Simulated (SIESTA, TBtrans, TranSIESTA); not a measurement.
# Green-function transport: 11 atomic layers of InP(001), P-terminated, between Ag(100) leads (relaxed at zero bias, lead layers held), part 4 of 4

Which level of theory is enough for the transmission of 11 atomic layers of InP(001), P-terminated, between Ag(100) leads (relaxed at zero bias, lead layers held)? The current runs along the third cell vector; the first and last atoms are layers of the leads.

SIESTA 5.4.2, TranSIESTA 5.4.2 and TBtrans 5.4.2; PBE, numerical atomic orbitals (DZP), PseudoDojo norm-conserving files converted to PSML; other levels are named step by step (the session's first sound run).

So far, transmission at the Fermi level: step 5 (T(E) at 0 V) 0.0128; step 7 (case periodic cell) 0.0132; step 9 (case basis SZP, periodic cell) 0.0114; step 11 (LDA PseudoDojo norm-conserving, case functional LDA, periodic …) 0.0178.

## 13. T(E) at 0 V (run 2)

This step: PBE, numerical atomic orbitals (DZP), PseudoDojo norm-conserving files converted to PSML; Hamiltonian of the periodic cell between leads' self-energies (TBtrans 5.4.2).

TBT.fdf

```
TS.Voltage 0 eV
TBT.HS DEV.TSHS
%block TBT.k
  24 0 0 0.0
  0 24 0 0.0
  0 0 1 0.0
%endblock TBT.k
%block TBT.Contour.line
  from -0.62 eV to 0.62 eV
  delta 0.04 eV
  method mid-rule
%endblock TBT.Contour.line
TBT.T.Bulk true
TBT.DOS.Gf true
TBT.T.Eig 0
TBT.Elecs.Eta 0.0001 eV
%include DEV.fdf
```

On the command line:

```bash
$ OMP_NUM_THREADS=1 mpirun -n 4 tbtrans TBT.fdf > dense.tbt0.out
```

Log:

```text
[set-up: chosen lines alone; mixer, timer, moment and ruler lines and repeats of a warning are left out throughout]
                           *  WELCOME TO TBtrans  *
reinit: Reading from file TBT.fdf
reinit: System Label: DEV
tbt: Number of transport k-points = 290
tbt: Electronic temperature (reference)             =  300.0000 K
tbt: No applied bias
tbt:           >> Electrodes <<
tbt: >> Left
tbt:   Chemical shift                               =    0.000000 eV
tbt:   Electronic temperature                       =  300.000000 K
[...]
tbt:   Electronic temperature                       =  300.000000 K
tbt:   Electrode self-energy imaginary Eta          =  0.1000E-03 eV
ts:              >> TBtrans contour <<
 Left principal cell is perfect!
 Right principal cell is perfect!
Region (21): [A]-device
  [ 9 -- 29 ]
  [ 1 -- 8 ]
  [ 9 -- 14 ]
  [ 30 -- 37 ]
  [ 23 -- 29 ]
Region (4): [TRI] device region
tbt: [memory] sum of electrode and sparse: 13.775 MB
tbt: Estimated file size of DEV.TBT.nc: 22.822 MB
[...]
Currents (ensure entire Fermi function window):
Left -> Right, V [V] / I [A]:  0.00000     V /  0.00000     A
Left -> Right, V [V] / P [W]:  0.00000     V /  0.00000     W
```

Run time: 13 min. Hardware: 4 MPI ranks of Arm Neoverse V2, shared host; peak memory 0.24 GiB.

One spin. The transmission by energy, zero at the Fermi level:

| energy (eV) | transmission |
| --- | --- |
| -0.600 | 0.0290 |
| -0.560 | 0.0278 |
| -0.520 | 0.0274 |
| -0.480 | 0.0253 |
| -0.440 | 0.0361 |
| -0.400 | 0.0296 |
| -0.360 | 0.0246 |
| -0.320 | 0.0289 |
| -0.280 | 0.0192 |
| -0.240 | 0.0144 |
| -0.200 | 0.0184 |
| -0.160 | 0.0153 |
| -0.120 | 0.0136 |
| -0.080 | 0.0139 |
| -0.040 | 0.0130 |
| 0.000 | 0.0128 |
| 0.040 | 0.0123 |
| 0.080 | 0.0121 |
| 0.120 | 0.0126 |
| 0.160 | 0.0121 |
| 0.200 | 0.0129 |
| 0.240 | 0.0123 |
| 0.280 | 0.0124 |
| 0.320 | 0.0127 |
| 0.360 | 0.0134 |
| 0.400 | 0.0139 |
| 0.440 | 0.0142 |
| 0.480 | 0.0148 |
| 0.520 | 0.0156 |
| 0.560 | 0.0167 |
| 0.600 | 0.0179 |

The conductance is 0.0128 G0, 2.1 % under that of the case PBE, DZP. Per area that is a resistance of 0.174 Ω µm².

## 14. The ladder of levels

This step: transmission of one junction over levels of basis, functional and code, with cost (SIESTA post-processed).

The levels are set side by side. They share one geometry, unless a row names other leads, so they differ by the settings that each row names.

Times from shared hosts. Ladder, by row:

| level | program | T at E_F, sum over listed spins | conductance (G0) | r.m.s. of T(E) from the first row | core-minutes, all zero-bias steps |
| --- | --- | --- | --- | --- | --- |
| PBE, DZP | TBtrans | 0.01279 | 0.01305 | 0 | 58 |
| periodic cell | TBtrans | 0.01317 | 0.01348 | 0.004804 | 39.42 |
| basis SZP, periodic cell | TBtrans | 0.01139 | 0.01161 | 0.005699 | 16.23 |
| functional LDA, periodic cell | TBtrans | 0.01776 | 0.01816 | 0.008721 | 40.42 |
| periodic cell, transverse k mesh 24×24 | TBtrans | 0.01276 | 0.01277 | 0.005459 | 81.79 |

1e-10 stands for smaller values and for energies where a level's lead has no channel. Table of transmission by energy, zero at the Fermi level:

| energy (eV) | PBE, DZP | periodic cell | basis SZP, periodic cell | functional LDA, periodic cell | periodic cell, transverse k mesh … |
| --- | --- | --- | --- | --- | --- |
| -0.600 | 0.0273 | 0.0285 | 0.0256 | 0.0355 | 0.0290 |
| -0.520 | 0.0239 | 0.0246 | 0.0214 | 0.0302 | 0.0274 |
| -0.440 | 0.0588 | 0.0353 | 0.0299 | 0.0343 | 0.0361 |
| -0.360 | 0.0295 | 0.0303 | 0.0255 | 0.0350 | 0.0246 |
| -0.320 | 0.0453 | 0.0433 | 0.0438 | 0.0374 | 0.0289 |
| -0.240 | 0.0218 | 0.0331 | 0.0204 | 0.0194 | 0.0144 |
| -0.160 | 0.0146 | 0.0153 | 0.0132 | 0.0200 | 0.0153 |
| -0.080 | 0.0148 | 0.0164 | 0.0134 | 0.0196 | 0.0139 |
| 0.000 | 0.0128 | 0.0132 | 0.0114 | 0.0178 | 0.0128 |
| 0.080 | 0.0128 | 0.0132 | 0.0113 | 0.0198 | 0.0121 |
| 0.160 | 0.0147 | 0.0130 | 0.0124 | 0.0168 | 0.0121 |
| 0.240 | 0.0130 | 0.0130 | 0.0111 | 0.0193 | 0.0123 |
| 0.360 | 0.0138 | 0.0135 | 0.0115 | 0.0196 | 0.0134 |
| 0.440 | 0.0150 | 0.0145 | 0.0123 | 0.0216 | 0.0142 |
| 0.520 | 0.0169 | 0.0162 | 0.0137 | 0.0247 | 0.0156 |
| 0.600 | 0.0197 | 0.0187 | 0.0157 | 0.0293 | 0.0179 |

## 15. Results

```
conductance, PBE, DZP                                                                : 0.0131 G₀
conductance, periodic cell                                                           : 0.0135 G₀
conductance, basis SZP, periodic cell                                                : 0.0116 G₀
conductance, functional LDA, periodic cell                                           : 0.0182 G₀
conductance, periodic cell, transverse k mesh 24×24                                  : 0.0128 G₀
largest force component left on a free atom in the relaxation shown, at its settings : 0.0775 eV/Å
```

The conductance is 0.0131 G0 by PBE, DZP and spans 0.0116 (basis SZP, periodic cell) to 0.0182 G0 (functional LDA, periodic cell) over the 5 levels of the ladder counted here; side tests aren't counted. So the choice matters moderately. In the case PBE, DZP the junction passes 0.71 % of what the lead's channels allow. Among rungs that give a conductance the cost spans 16 to 82 core-minutes on shared hosts, where costs within about 30 % count as alike and the number of cycles enters too; among the ladder's rungs the cheapest within 10 % of the conductance by PBE, DZP is periodic cell, a match at the Fermi level that need not hold over the whole curve. In the case periodic cell T(E) doesn't run one way near the Fermi level; it lies from 0.013 to 0.016 within 0.08 eV. T(E) is not on one transverse mesh throughout (12×12 and 24×24), so differences between cases hold the meshes' errors too. TranSIESTA warns that the electrodes have fewer than the 20 k-points along the current that it recommends. The first level has open boundaries; rungs on a periodic cell are best compared with each other, since against an open run the change of boundary enters too. The barrier is strained to the lead's lattice, with one termination and registry; semilocal functionals give it too small a gap. Of the session's 17 records, 4 are not shown: repeated electrode runs and relaxations, cycles of the same form as earlier ones, some side tests of settings, or summaries that rest on unsound runs.

[Logs are printed without paths, hosts, clocks, repeated set-up lines and the standing remarks that a program may print on its own settings, such as how far it seeks lower states.]

[Hosts, paths, dates, database ids (printed as entryN), source tags and the programs' standing remarks are cut or masked in the printed files.]

[The hand estimate by Mott's formula is printed only where it lies within 25 % of the full integral.]
